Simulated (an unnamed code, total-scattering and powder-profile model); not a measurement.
**Cell from a noisy scan: Ca2MnS4**

Simulated profile: kinematic lines, pseudo-Voigt shape with a Gaussian part from the instrument and a Lorentzian part 0.9λ/(D cos θ) + 4ε tan θ from the sample; no absorption or asymmetry.

Set-up: X-rays of λ = 0.7293 Å; 2° to 30° in steps of 0.003°; instrument width H² = U tan²θ + V tan θ + W with U = 0.00252, V = -7.2e-05, W = 0.000108 deg²; strongest peak 3000 counts, Poisson noise, background 5 % of it at low angle. The phase is pure Ca2MnS4. A made-up structure: cell and coordinates come from a PBEsol relaxation of a made-up starting structure. Peaks picked from the smoothed scan:

| 2θ (°) | height | FWHM (°) |
| --- | --- | --- |
| 5.960 | 73.6 | 0.151 |
| 9.784 | 20.3 | 0.157 |
| 12.932 | 36.6 | 0.074 |
| 13.188 | 76.5 | 0.162 |
| 14.481 | 21.2 | 0.140 |
| 17.637 | 53.9 | 0.072 |
| 17.829 | 62.9 | 0.434 |
| 18.690 | 100.0 | 0.156 |
| 19.640 | 13.1 | 0.135 |
| 21.136 | 4.7 | 0.140 |
| 22.331 | 15.2 | 0.157 |
| 22.797 | 12.1 | 0.131 |
| 24.009 | 7.1 | 0.148 |
| 25.812 | 30.6 | 0.070 |
| 26.021 | 48.8 | 0.186 |
| 26.555 | 30.8 | 0.132 |
| 27.245 | 4.7 | 0.130 |
| 28.391 | 1.0 | 0.178 |
| 29.753 | 11.4 | 0.165 |

Picked widths are read at half the prominence, so those of peaks with close neighbours or at the end of the range are artefacts.

Q: What cell do the peaks give, and how far can it be trusted?

On tetragonal axes (1/d² = (h² + k²)/a² + l²/c²) the peaks free of neighbours at other d are 5.960° = 002, 9.784° = 101, 14.481° = 112, 18.690° = 200, 19.640° = 202, 21.136° = 211, 22.331° = 116, 22.797° = 213, 24.009° = 008, 26.555° = 220. Least squares on the picked positions gives a = 4.4908 Å, c = 14.0274 Å, r.m.s. 0.0028° in 2θ. The other picked peaks are weak, overlap or lie at the end of the range, and are left out of the fit.

The simulation used a = 4.4909 Å, c = 14.0265 Å in I4/mmm, with crystallites of 25 nm; 23 lines above 0.2 % of the strongest lie in the range and 19 maxima were picked. The fitted edges miss the true ones by up to 0.0009 Å.

All indices obey h+k+l=2n, so the lattice is body-centred (I). The space group sets no further condition on zones or rows. Absences alone leave I4, I-4, I4/m, I422, I4mm, I-4m2, I-42m and I4/mmm; intensities must choose among them.

Run time: 72 s on 4 threads of Arm Neoverse V1, shared host (unnamed code, cell relaxation, PBEsol, spin-polarised, Ca2MnS4, 7 atoms, k-mesh 8×8×8, cutoff 420 eV).

[A formula made up here can match a known compound.]
